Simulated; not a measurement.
# Effective band structure of TaW2S6 (Ta on 33 % of the W sites, one arrangement)

How much of the parent's band structure survives the second element in TaW2S6 (Ta on 33 % of the W sites, one arrangement)? Spin–orbit coupling is left out of the bands unless a step names it.

Program: an electronic-structure code. Level of theory: DFT, PBE, plane-wave PAW, default files, scalar-relativistic. Results are calculated unless marked as measured.

Report form: the programs' logs are mostly left out.

The structure was built from a prototype and need not be the compound's stable phase.

## (1) The structure

The structure is monoclinic, space group Cm (No. 8). The conventional cell has a = 15.547 Å, b = 3.225 Å, c = 7.254 Å, α = 90.00°, β = 112.32°, γ = 90.00°. Nearest to W lie 6 S at 2.43 to 2.46 Å. Nearest to Ta lie 6 S at 2.43 to 2.46 Å. Nearest to S lie 3 W at 2.46 Å. S has 2 Ta at 2.46 Å and 1 W at 2.46 Å nearest. Nearest to S lie 2 W at 2.46 Å and 1 Ta at 2.46 Å. It derives from WS2. How the cell was made: substitutional alloy; site: W; solute: Ta; fraction 0.3333; sites picked by the rule 'random', which a small cell need not show; lattice typed at the start. Farther neighbours and most contacts between anions are not listed.

## (2) Relaxation

Atoms near a foreign or missing neighbour move off the ideal sites, so they are relaxed first.

File input.yaml:

```yaml
crystal:
  lattice:
    - [3.2253597618, -5.5864869803, 0.0]
    - [4.8380396428, -0.9310811634, -6.2252384269]
    - [3.2253597618, 3.7243246535, 6.2252384269]
  atoms:
    - { symbol: W, position: [0.5, 0.0, 0.0] }
    - { symbol: W, position: [0.0, 0.0, 0.0] }
    - { symbol: Ta, position: [0.6666666667, 0.3333333333, 0.3333333333] }
    - { symbol: Ta, position: [0.1666666667, 0.3333333333, 0.3333333333] }
    - { symbol: W, position: [0.8333333333, 0.6666666667, 0.6666666667] }
    - { symbol: W, position: [0.3333333333, 0.6666666667, 0.6666666667] }
    - { symbol: S, position: [0.1778333333, 0.0316666667, 0.7746666667] }
    - { symbol: S, position: [0.6778333333, 0.0316666667, 0.7746666667] }
    - { symbol: S, position: [0.3445, 0.365, 0.108] }
    - { symbol: S, position: [0.8445, 0.365, 0.108] }
    - { symbol: S, position: [0.5111666667, 0.6983333333, 0.4413333333] }
    - { symbol: S, position: [0.0111666667, 0.6983333333, 0.4413333333] }
    - { symbol: S, position: [0.37535, 0.7495, 0.0004] }
    - { symbol: S, position: [0.87535, 0.7495, 0.0004] }
    - { symbol: S, position: [0.5420166667, 0.0828333333, 0.3337333333] }
    - { symbol: S, position: [0.0420166667, 0.0828333333, 0.3337333333] }
    - { symbol: S, position: [0.7086833333, 0.4161666667, 0.6670666667] }
    - { symbol: S, position: [0.2086833333, 0.4161666667, 0.6670666667] }
kpoints:
  mp_grid: { grid: [6, 4, 4] }
scf:
  occupations: { method: fermi_dirac, width: 0.05 }
  n_extra_bands: 20
hamiltonian:
  xc: pbe
  pseudopotentials: { kind: paw }
output:
  forces: true
relax:
  f_tol: 0.04
  max_steps: 40
```

Command:

```bash
$ dft run input.yaml --threads 4 --pin off --max-ram 12288MiB --backend cpu --events-out ev --progress --plain --runs-dir out
```

Wall time 2.2 min (4 threads of Arm Neoverse V2, shared host); peak memory 1.6 GiB.

Step by step:

| step | energy less that of the first step (eV) | largest force component (eV/Å) |
| --- | --- | --- |
| 1 | 0.0000 | 0.8929 |
| 2 | 0.0213 | 0.6549 |
| 3 | -0.1697 | 0.0705 |
| 4 | -0.1708 | 0.0451 |
| 5 | -0.1712 | 0.0029 |

Relaxation step 2 was tried and not accepted.

Forces are held to the 2 operations that the run works with; a distortion that breaks them can't arise in this run.

The atoms that moved most (Å):

| atom | dx | dy | dz | length |
| --- | --- | --- | --- | --- |
| S11 | 0.031 | 0.018 | 0.038 | 0.052 |
| S12 | 0.031 | 0.018 | 0.038 | 0.052 |
| S17 | 0.031 | 0.018 | -0.022 | 0.042 |
| S18 | 0.031 | 0.018 | -0.022 | 0.042 |
| S16 | -0.034 | -0.020 | 0.003 | 0.040 |
| S15 | -0.034 | -0.020 | 0.003 | 0.040 |
| S10 | -0.033 | -0.019 | 0.009 | 0.039 |
| S9 | -0.033 | -0.019 | 0.009 | 0.039 |

This step gave:

```yaml
free_energy: -72244.6217 eV
energy_at_zero_smearing: -72244.5968 eV
smearing_term_ts: 0.04978 eV
fermi_energy: 10.25 eV
symmetry_operations: 2
```

The relaxation ends 9.5 meV an atom lower, with a largest force component of 0.0029 eV/Å.

## (3) Effective bands

The supercell folds the bands of 6 small cells together. Projecting each state on the small cell's wave vectors undoes that and gives the initial-state part of what angle-resolved photoemission maps, without matrix elements.

File input.yaml:

```yaml
crystal:
  lattice:
    - [3.2253597618, -5.5864869803, 0.0]
    - [4.8380396428, -0.9310811634, -6.2252384269]
    - [3.2253597618, 3.7243246535, 6.2252384269]
  atoms:
    - { symbol: W, position: [0.4996427012, -0.0007496997, -0.0030094519] }
    - { symbol: W, position: [-0.0003572988, -0.0007496997, -0.0030094519] }
    - { symbol: Ta, position: [0.6666862434, 0.331563726, 0.329793693] }
    - { symbol: Ta, position: [0.1666862434, 0.331563726, 0.329793693] }
    - { symbol: W, position: [0.8316582081, 0.6715066668, 0.6696554918] }
    - { symbol: W, position: [0.3316582081, 0.6715066668, 0.6696554918] }
    - { symbol: S, position: [0.1796021158, 0.0296343577, 0.7775885493] }
    - { symbol: S, position: [0.6796021158, 0.0296343577, 0.7775885493] }
    - { symbol: S, position: [0.3461699538, 0.3596624813, 0.104088195] }
    - { symbol: S, position: [0.8461699538, 0.3596624813, 0.104088195] }
    - { symbol: S, position: [0.5124272349, 0.6992671972, 0.4483015206] }
    - { symbol: S, position: [0.0124272349, 0.6992671972, 0.4483015206] }
    - { symbol: S, position: [0.3738127071, 0.752318105, -0.0001928754] }
    - { symbol: S, position: [0.8738127071, 0.752318105, -0.0001928754] }
    - { symbol: S, position: [0.543344934, 0.0778663864, 0.3292120498] }
    - { symbol: S, position: [0.043344934, 0.0778663864, 0.3292120498] }
    - { symbol: S, position: [0.7062059018, 0.4224307793, 0.6697628278] }
    - { symbol: S, position: [0.2062059018, 0.4224307793, 0.6697628278] }
kpoints:
  mp_grid: { grid: [6, 4, 4] }
scf:
  occupations: { method: fermi_dirac, width: 0.05 }
  n_extra_bands: 20
hamiltonian:
  xc: pbe
  pseudopotentials: { kind: paw }
output:
  forces: true
  stress: true
  efg: { contact_densities: true }
  dos:
    projected:
      site_lists:
        W: [0, 1, 4, 5]
        Ta: [2, 3]
        S: [6, 7, 8, 9, 10, 11, 12, 13, 14, 15, 16, 17]
    de: 0.05
    e_range: [-30, 12]
    method: { smearing: { sigma: 0.1, scheme: gaussian } }
  eigenstates:
    kpoints:
      - [0.0, 0.0, 0.0]
      - [0.0, 0.125, -0.125]
      - [0.0, 0.25, -0.25]
      - [0.0, 0.375, -0.375]
      - [0.0, 0.5, -0.5]
      - [-0.127368, 0.436316, -0.468158]
      # [... 37 more points ...]
      - [-0.15921, -0.420395, -0.261185]
      - [-0.079605, -0.4601975, -0.3805925]
    e_range: [-9.0, 4.0]
    unfold: { supercell_matrix: [[0, -2, 2], [1, -2, 0], [2, 0, -1]] }
```

It took 94 s on 4 threads; peak memory 2.1 GiB; 6.1 min of CPU time.

Numbers from this step:

```
pressure                                       : 2.135 GPa
zero of energy                                 : Fermi level
share of occupied states in no projected shell : 0.0123 of the occupied states in the window
DOS at the Fermi level                         : 6.182 states/eV/cell
```

A(k,E), total over k along the path and E. Zero: Fermi level.

Values in eV⁻¹, 12 rows by 16 columns, each cell a mean:
```
2.82 2.82 2.19 1.67 1.24 0.93 1.07 1.25 1.15 2.02 2.73 2.20 1.32 1.15 0.88 1.20
0.65 0.71 0.95 0.73 0.70 0.79 0.57 0.35 0.89 1.07 0.74 1.04 1.12 0.86 0.78 0.39
0.21 0.77 0.17 0.06 0.08 0.13 0.05 0.04 0.07 0.10 0.09 0.10 0.12 0.09 0.13 0.04
0.74 0.18 0.68 0.22 0.67 0.82 0.50 0.12 0.13 0.57 0.84 0.76 0.30 0.69 0.81 0.38
1.22 0.76 0.72 1.06 0.32 0.14 0.57 1.57 1.49 1.31 1.30 1.17 1.43 0.32 0.14 0.80
1.72 1.36 1.54 1.13 0.90 0.87 1.31 1.11 1.25 1.63 1.68 1.70 0.82 0.89 0.86 1.28
1.70 2.46 1.59 0.93 1.05 1.18 1.27 0.88 0.97 1.22 1.67 1.47 1.42 1.36 1.09 1.19
0.09 0.13 0.98 1.95 1.75 1.57 0.94 0.94 1.12 0.81 0.11 0.50 1.22 1.41 1.69 1.03
0.06 0.29 0.79 1.17 1.53 1.39 1.10 1.03 0.89 0.19 0.05 0.10 0.99 1.40 1.39 0.96
0.67 0.65 0.16 0.12 0.35 0.57 0.84 0.86 0.72 0.80 0.59 0.77 0.42 0.50 0.55 0.88
0.24 0.03 0.02 0.02 0.03 0.04 0.06 0.09 0.04 0.05 0.32 0.12 0.03 0.04 0.04 0.06
0.02 0.01 0.01 0.01 0.01 0.02 0.02 0.02 0.01 0.01 0.02 0.02 0.01 0.02 0.02 0.02
```
Columns: k along the path (Å⁻¹) from 0 to 5.54 (not evenly spaced); rows upwards: E (eV) from -8.7 to 3.7.

Peaks of A(k,E) at the labelled points: for each region the eleven nearest the zero at most, each over 6 % of that point's highest, and the highest may be left out; weight and spread sum the levels within three half widths or 0.3 eV, so near peaks share levels. Peaks of the spectral function, the first 40 of 79 rows:

| point | weight on | E (eV) | A (1/eV) | weight near the peak | rms spread of levels (eV) |
| --- | --- | --- | --- | --- | --- |
| Γ | total | -6.66 | 3.13 | 0.989 | 0 |
| Γ | total | -2.8 | 5.608 | 1.985 | 0.037 |
| Γ | total | -1.54 | 6.033 | 1.91 | 0.025 |
| Γ | total | -0.8 | 3.563 | 1.112 | 0.052 |
| Γ | total | -0.08 | 2.908 | 0.877 | 0 |
| Γ | total | 2.84 | 5.974 | 3.096 | 0.119 |
| Γ | total | 3.54 | 2.68 | 0.784 | 0.024 |
| T | total | -5.66 | 2.242 | 0.982 | 0.109 |
| T | total | -2.86 | 8.075 | 2.98 | 0.045 |
| T | total | -1.68 | 2.653 | 1.6 | 0.103 |
| T | total | -1.5 | 3.743 | 1.964 | 0.144 |
| T | total | 0.88 | 2.982 | 0.927 | 0 |
| T | total | 2.7 | 3.776 | 2.795 | 0.122 |
| T | total | 2.94 | 6.517 | 3.476 | 0.167 |
| T | total | 3.16 | 3.421 | 2.557 | 0.107 |
| T | total | 3.48 | 1.879 | 1.131 | 0.148 |
| H_2 | total | -5.6 | 3.31 | 1.024 | 0.049 |
| H_2 | total | -5.22 | 3.063 | 0.875 | 0 |
| H_2 | total | -4.32 | 3.515 | 1.052 | 0.018 |
| H_2 | total | -3.84 | 3.2 | 0.928 | 0 |
| H_2 | total | -3.24 | 3.169 | 1.02 | 0.051 |
| H_2 | total | -2.2 | 2.943 | 0.904 | 0 |
| H_2 | total | 0.16 | 3.027 | 0.947 | 0 |
| H_2 | total | 1.92 | 2.886 | 0.896 | 0 |
| H_2 | total | 3.24 | 1.305 | 1.062 | 0.165 |
| H_2 | total | 3.52 | 2.259 | 0.971 | 0.138 |
| H_0 | total | -5.24 | 3.036 | 0.86 | 0 |
| H_0 | total | -4.32 | 3.199 | 1.068 | 0.081 |
| H_0 | total | -3.84 | 3.191 | 1.045 | 0.095 |
| H_0 | total | -3.22 | 2.915 | 0.959 | 0.067 |
| H_0 | total | -2.18 | 2.93 | 0.932 | 0.023 |
| H_0 | total | 0.2 | 2.964 | 0.929 | 0 |
| H_0 | total | 1.88 | 2.583 | 0.801 | 0 |
| H_0 | total | 2.38 | 0.435 | 0.135 | 0.092 |
| H_0 | total | 2.56 | 0.378 | 0.135 | 0.092 |
| H_0 | total | 2.9 | 0.492 | 0.099 | 0 |
| H_0 | total | 3.44 | 2.116 | 0.953 | 0.119 |
| L | total | -5.64 | 0.235 | 0.023 | 0 |
| L | total | -4.92 | 2.891 | 1.002 | 0.089 |
| L | total | -4.46 | 2.857 | 0.97 | 0.074 |

The DOS has structure finer than the step of the table below, so its rows give means over 1 eV, whole bins alone (the curve runs from -16.5 to 3.62 eV). Peaks (eV: height): total -12.4: 25.7, -2.1: 23.4, 2.7: 24.1, 3.5: 24.9; S 3p -5.6: 10.2, -4.2: 12.8, -3.3: 15.6, -2.1: 17.1; W 5d -3.4: 4.97, -0.8: 7.55, 2.7: 12.9, 3.5: 7.46; S 3s -12.4: 20.7; Ta 5d -3.3: 1.95, -0.6: 2.62, 0.0: 2.35, 3.5: 8.12.

* holds the states left over by the projection beside any projected weight of its own, shared among the starred shells. The DOS by E, zero at the Fermi level; means over each step; 7 of 9 lines; values in states/eV/cell:

| E (eV) | total | S 3p | W 5d | S 3s | Ta 5d | W 6s | W 6p* |
| --- | --- | --- | --- | --- | --- | --- | --- |
| -15 | 0.454 | 0.0120 | 0.00112 | 0.263 | 5.0e-4 | 0.133 | 4.9e-4 |
| -14 | 3.19 | 0.144 | 0.0458 | 2.03 | 0.0162 | 0.666 | 0.0148 |
| -13 | 11.8 | 0.403 | 0.813 | 9.49 | 0.258 | 0.394 | 0.0821 |
| -12 | 8.56 | 0.135 | 0.854 | 6.87 | 0.592 | 0.0390 | 0.0215 |
| -11 | 0 | 0 | 0 | 0 | 0 | 0 | 0 |
| -10 | 0 | 0 | 0 | 0 | 0 | 0 | 0 |
| -9 | 0 | 0 | 0 | 0 | 0 | 0 | 0 |
| -8 | 0 | 0 | 0 | 0 | 0 | 0 | 0 |
| -7 | 0.111 | 0.0675 | 0.0201 | 0.00772 | 0.00695 | 0.00563 | 9.1e-4 |
| -6 | 9.19 | 5.63 | 1.80 | 0.351 | 0.527 | 0.538 | 0.0973 |
| -5 | 11.6 | 7.39 | 2.30 | 0.482 | 0.817 | 0.254 | 0.126 |
| -4 | 14.3 | 8.88 | 2.81 | 0.876 | 1.03 | 0.241 | 0.180 |
| -3 | 15.3 | 9.88 | 3.49 | 0.207 | 1.35 | 0.0420 | 0.202 |
| -2 | 17.2 | 12.7 | 2.35 | 0.369 | 1.28 | 0.0306 | 0.244 |
| -1 | 10.8 | 5.59 | 3.62 | 0.175 | 1.05 | 0.0722 | 0.200 |
| 0 | 5.24 | 1.36 | 2.13 | 0.0830 | 1.47 | 0.0318 | 0.0936 |
| 1 | 0.297 | 0.0949 | 0.112 | 0.0144 | 0.0666 | 0.00172 | 0.00373 |
| 2 | 5.96 | 1.79 | 3.23 | 0.0835 | 0.467 | 0.0831 | 0.177 |
| 3 | 18.9 | 5.69 | 8.47 | 0.379 | 3.20 | 0.186 | 0.610 |

This run's widths, added to any smearing of the DOS itself: Gaussian 0.6 eV, Lorentzian 0.2 eV plus 0.03 an eV of depth. The intensity by binding energy, zero at the Fermi level; values in % of the maximum within 13 eV:

| binding energy (eV) | 21.2 eV | 40.8 eV | 60 eV | 1486.7 eV | 9251.7 eV |
| --- | --- | --- | --- | --- | --- |
| -1 | 2.84 | 2.94 | 3.04 | 2.04 | 1.43 |
| 0 | 34.3 | 41.4 | 36.8 | 25.8 | 18.7 |
| 1 | 76.5 | 77.7 | 80.4 | 52.3 | 35.5 |
| 2 | 99.7 | 71.7 | 98.2 | 57.1 | 32.9 |
| 3 | 93.7 | 80.1 | 94.7 | 58.1 | 36.3 |
| 4 | 83.4 | 71.1 | 87.6 | 56.2 | 38.4 |
| 5 | 68.4 | 57.5 | 71.0 | 45.0 | 30.7 |
| 6 | 47.6 | 40.1 | 49.8 | 32.0 | 23.9 |
| 7 | 6.31 | 5.52 | 7.01 | 4.73 | 3.63 |
| 8 | 1.94 | 2.09 | 2.67 | 2.06 | 1.71 |
| 9 | 1.07 | 1.65 | 2.19 | 1.99 | 1.80 |
| 10 | 0.695 | 2.07 | 2.84 | 2.97 | 2.86 |
| 11 | 0.495 | 4.80 | 6.68 | 7.59 | 7.51 |
| 12 | - | 36.4 | 50.2 | 58.4 | 57.6 |
| 13 | - | 41.4 | 61.9 | 74.7 | 76.8 |
| 14 | - | 11.1 | 18.2 | 23.4 | 27.2 |
| 15 | - | 3.24 | 5.32 | 6.83 | 8.13 |
| 16 | - | 1.18 | 1.80 | 2.15 | 2.34 |

Maxima picked by a test of local sharpness, so broad peaks and shoulders can be missing; peaks within 0.45 eV of a curve's cut are left out. Valence peaks, by row:

| photon energy (eV) | binding energy (eV) | height (% of the maximum within 13 eV) | main shell | its share (%) |
| --- | --- | --- | --- | --- |
| 21.2 | 5.35 | 71.22 | S 3p | 47.03 |
| 21.2 | 4.15 | 84.45 | S 3p | 49.43 |
| 21.2 | 3.25 | 98.51 | S 3p | 47.54 |
| 21.2 | 2 | 100 | S 3p | 57.27 |
| 21.2 | 0.7 | 86.01 | W 5d | 57.38 |
| 40.8 | 12.5 | 59.69 | S 3s | 55.42 |
| 40.8 | 5.4 | 61.9 | W 5d | 69.08 |
| 40.8 | 4.15 | 71.71 | W 5d | 65.15 |
| 40.8 | 3.25 | 83.66 | W 5d | 67.65 |
| 40.8 | 2.2 | 74.08 | W 5d | 61.94 |
| 40.8 | 0.65 | 100 | W 5d | 74.88 |
| 60 | 12.55 | 84.68 | S 3s | 74.52 |
| 60 | 5.35 | 73.9 | W 5d | 44.98 |
| 60 | 4.2 | 89.28 | W 5d | 40.64 |
| 60 | 3.25 | 100 | W 5d | 44.13 |
| 60 | 2.05 | 98.56 | S 3p | 48.89 |
| 60 | 0.7 | 92.51 | W 5d | 63.2 |
| 1487 | 12.55 | 100 | S 3s | 83.83 |
| 1487 | 5.4 | 47.02 | W 5d | 51.79 |
| 1487 | 4.2 | 57.65 | W 5d | 45.96 |
| 1487 | 3.25 | 61.32 | W 5d | 52.55 |
| 1487 | 2.1 | 57.61 | W 5d | 44.03 |
| 1487 | 0.65 | 63.27 | W 5d | 67.39 |
| 9252 | 12.55 | 100 | S 3s | 85.81 |
| 9252 | 5.45 | 33.09 | W 5d | 56.04 |
| 9252 | 4.25 | 40.14 | W 5d | 50.01 |
| 9252 | 3.3 | 38.46 | W 5d | 63.94 |
| 9252 | 2.15 | 33.83 | W 5d | 58.18 |
| 9252 | 0.65 | 45.41 | W 5d | 71.66 |

The intensity has structure finer than the step of the table below, so its rows give means over 1 eV, whole bins alone (the curve runs from -16.5 to 1.43 eV). Peaks (eV: height): W L-beta5 -2.9: 100.0; Ta L-beta5 -2.6: 100.0; S K-beta -2.0: 99.8; S K-beta, E along x -3.2: 97.9; S K-beta, E along y -3.2: 97.2.

Shapes are the site's partial DOS without matrix elements, which overweights lines from ligand s bands. Table of intensity by emission energy less the core level's binding energy, zero at the Fermi level; means over each step; values in % of the unpolarised maximum:

| emission energy less the core level's binding energy (eV) | W L-beta5 | Ta L-beta5 | S K-beta | S K-beta, E along x | S K-beta, E along y | S K-beta, E along z | S L2,3 |
| --- | --- | --- | --- | --- | --- | --- | --- |
| -15 | 13.2 | 14.1 | 0.862 | 0.732 | 0.727 | 1.13 | 5.69 |
| -14 | 17.1 | 18.7 | 1.78 | 1.48 | 1.48 | 2.39 | 20.7 |
| -13 | 20.8 | 23.3 | 2.94 | 2.48 | 2.47 | 3.87 | 69.2 |
| -12 | 22.8 | 25.4 | 2.19 | 1.90 | 1.89 | 2.78 | 52.9 |
| -11 | 23.5 | 25.3 | 1.40 | 1.34 | 1.34 | 1.51 | 5.41 |
| -10 | 25.2 | 25.6 | 1.63 | 1.63 | 1.63 | 1.63 | 1.71 |
| -9 | 29.7 | 28.7 | 2.37 | 2.41 | 2.41 | 2.28 | 0.890 |
| -8 | 38.2 | 35.8 | 4.22 | 4.35 | 4.36 | 3.96 | 0.588 |
| -7 | 51.5 | 47.6 | 12.3 | 12.8 | 12.9 | 11.1 | 0.749 |
| -6 | 68.2 | 63.3 | 43.9 | 47.6 | 47.5 | 36.5 | 2.96 |
| -5 | 84.1 | 79.5 | 66.6 | 68.4 | 68.4 | 62.9 | 4.78 |
| -4 | 95.2 | 92.3 | 78.9 | 74.2 | 74.6 | 87.9 | 6.90 |
| -3 | 99.6 | 99.0 | 83.9 | 93.6 | 93.1 | 64.9 | 2.24 |
| -2 | 97.1 | 98.2 | 93.7 | 86.3 | 86.2 | 109 | 3.06 |
| -1 | 87.9 | 89.4 | 56.2 | 44.4 | 44.8 | 79.2 | 1.75 |
| 0 | 71.7 | 73.1 | 18.1 | 15.1 | 14.9 | 23.6 | 0.594 |

Sums over each group's atoms; left-over states aren't shared out by site. Site centres, by row:

| group | element | shell | occupied states | centre of occupied part (eV) | centre up to the window's top (eV) |
| --- | --- | --- | --- | --- | --- |
| W | W | 6s | 2.442 | -9.297 | -7.796 |
| W | W | 5d | 19.67 | -3.765 | -1.083 |
| Ta | Ta | 6s | 1.219 | -9.048 | -7.755 |
| Ta | Ta | 5d | 7.825 | -3.826 | -1.001 |
| S | S | 3s | 21.16 | -11.73 | -11.32 |
| S | S | 3p | 51.76 | -3.419 | -2.465 |

Window up to 3.6 eV. Shell moments, by row:

| element | shell | occupied states an atom | centre of occupied part (eV) | rms width of occupied part (eV) | centre up to the window's top (eV) | rms width up to the window's top (eV) |
| --- | --- | --- | --- | --- | --- | --- |
| S | 3s | 1.763 | -11.73 | 2.989 | -11.32 | 3.803 |
| S | 3p | 4.314 | -3.419 | 1.93 | -2.465 | 2.871 |
| Ta | 6s | 0.6094 | -9.048 | 4.619 | -7.755 | 5.721 |
| Ta | 6p* | 0.3278 | -3.978 | 3.497 | -0.9176 | 4.344 |
| Ta | 5d | 3.912 | -3.826 | 3.477 | -1.001 | 4.276 |
| W | 6s | 0.6106 | -9.297 | 4.649 | -7.796 | 5.92 |
| W | 6p* | 0.3084 | -3.864 | 3.369 | -0.7538 | 4.23 |
| W | 5d | 4.917 | -3.765 | 3.229 | -1.083 | 4.065 |

The spectra weight each projected shell by its atomic cross section (Dirac–Hartree–Slater) and angular factor, for linear light with the analyser at 10° from the polarisation. Broadening, on top of any smearing of the DOS itself: a Gaussian of 0.6 eV and a Lorentzian of 0.2 eV plus 0.03 times the binding energy (full widths), Fermi edge at 300 K. The files freeze Ta 4f, so the spectra stop above those lines. Curves are cut 10 eV under the photon energy, above any shell that the free atom's threshold puts out of reach, or at the lower edge of the window: 11.2 eV at 21.2 eV, 16.5 eV at 40.8 eV, 16.5 eV at 60 eV, 16.5 eV at 1486.7 eV and 16.5 eV at 9251.7 eV. A star in tables and legends marks shells that hold the states left over by the projection (1.2 % of the filled ones), a stand-in for orbitals that the files don't project on. Dipole terms alone, which is rough above 3 keV; no background, satellites or final-state effects.

How the area divides among the shells (%):

| shell | 21.2 eV | 40.8 eV | 60 eV | 1486.7 eV | 9251.7 eV |
| --- | --- | --- | --- | --- | --- |
| S 3s | 0.0 | 12.6 | 19.4 | 34.0 | 43.6 |
| S 3p | 45.9 | 7.5 | 30.1 | 15.3 | 2.4 |
| Ta 6s | 0.0 | 0.0 | 0.1 | 0.4 | 2.1 |
| Ta 5d | 15.0 | 19.6 | 12.2 | 12.4 | 11.3 |
| W 6s | 0.0 | 0.0 | 0.1 | 0.9 | 4.6 |
| W 5d | 38.8 | 60.1 | 38.1 | 36.7 | 35.2 |

States with weight above 0.08 nearest the zero at Γ of the zone, within the window kept, -6.7 to 3.8 eV (levels that the program groups as degenerate share a row):

| E (eV) | weight, total |
| --- | --- |
| -2.85 | 0.92 |
| -2.81 | 0.09 |
| -2.77 | 0.97 |
| -1.55 | 0.93 |
| -1.52 | 0.91 |
| -0.83 | 0.10 |
| -0.79 | 0.98 |
| -0.08 | 0.88 |
| 2.73 | 0.49 |
| 2.80 | 0.88 |

States with weight above 0.08 nearest the zero at T of the zone, within the window kept, -6.7 to 3.8 eV (levels that the program groups as degenerate share a row):

| E (eV) | weight, total |
| --- | --- |
| -2.83 | 0.08 |
| -2.80 | 0.97 |
| -1.71 | 0.54 |
| -1.62 | 0.08 |
| -1.49 | 0.71 |
| -1.48 | 0.25 |
| -1.29 | 0.36 |
| 0.89 | 0.93 |
| 2.68 | 0.56 |
| 2.72 | 0.36 |

States with weight above 0.08 nearest the zero at H2 of the zone, within the window kept, -6.7 to 3.8 eV (levels that the program groups as degenerate share a row):

| E (eV) | weight, total |
| --- | --- |
| -4.33 | 0.94 |
| -4.30 | 0.09 |
| -3.83 | 0.93 |
| -3.23 | 0.93 |
| -2.21 | 0.90 |
| 0.17 | 0.95 |
| 1.92 | 0.90 |
| 3.07 | 0.09 |
| 3.23 | 0.31 |
| 3.52 | 0.66 |

States with weight above 0.08 nearest the zero at H0 of the zone, within the window kept, -6.7 to 3.8 eV (levels that the program groups as degenerate share a row):

| E (eV) | weight, total |
| --- | --- |
| -3.23 | 0.85 |
| -3.02 | 0.11 |
| -2.19 | 0.85 |
| -2.11 | 0.08 |
| 0.19 | 0.93 |
| 1.89 | 0.80 |
| 2.90 | 0.10 |
| 3.24 | 0.20 |
| 3.45 | 0.57 |
| 3.62 | 0.18 |

The largest force component on a free atom is 0.003 eV/Å, so the atoms are at rest for these settings too. At the Fermi level the DOS is 6.18 states/eV a cell, and on the broadened curves Ta 5d holds 36 % of the total there.

(Continued in part 2 of 2.)

[Logs are printed without paths, hosts, clocks, repeated set-up lines and the standing remarks that a program may print on its own settings, such as how far it seeks lower states.]

[Hosts, paths, dates, database ids (printed as entryN), source tags and the programs' standing remarks are cut or masked in the printed files.]

[Maps of the electrostatic potential energy from the program leave out the sawtooth potential of an applied field or a dipole correction, so their vacuum need not be flat; work functions include it.]
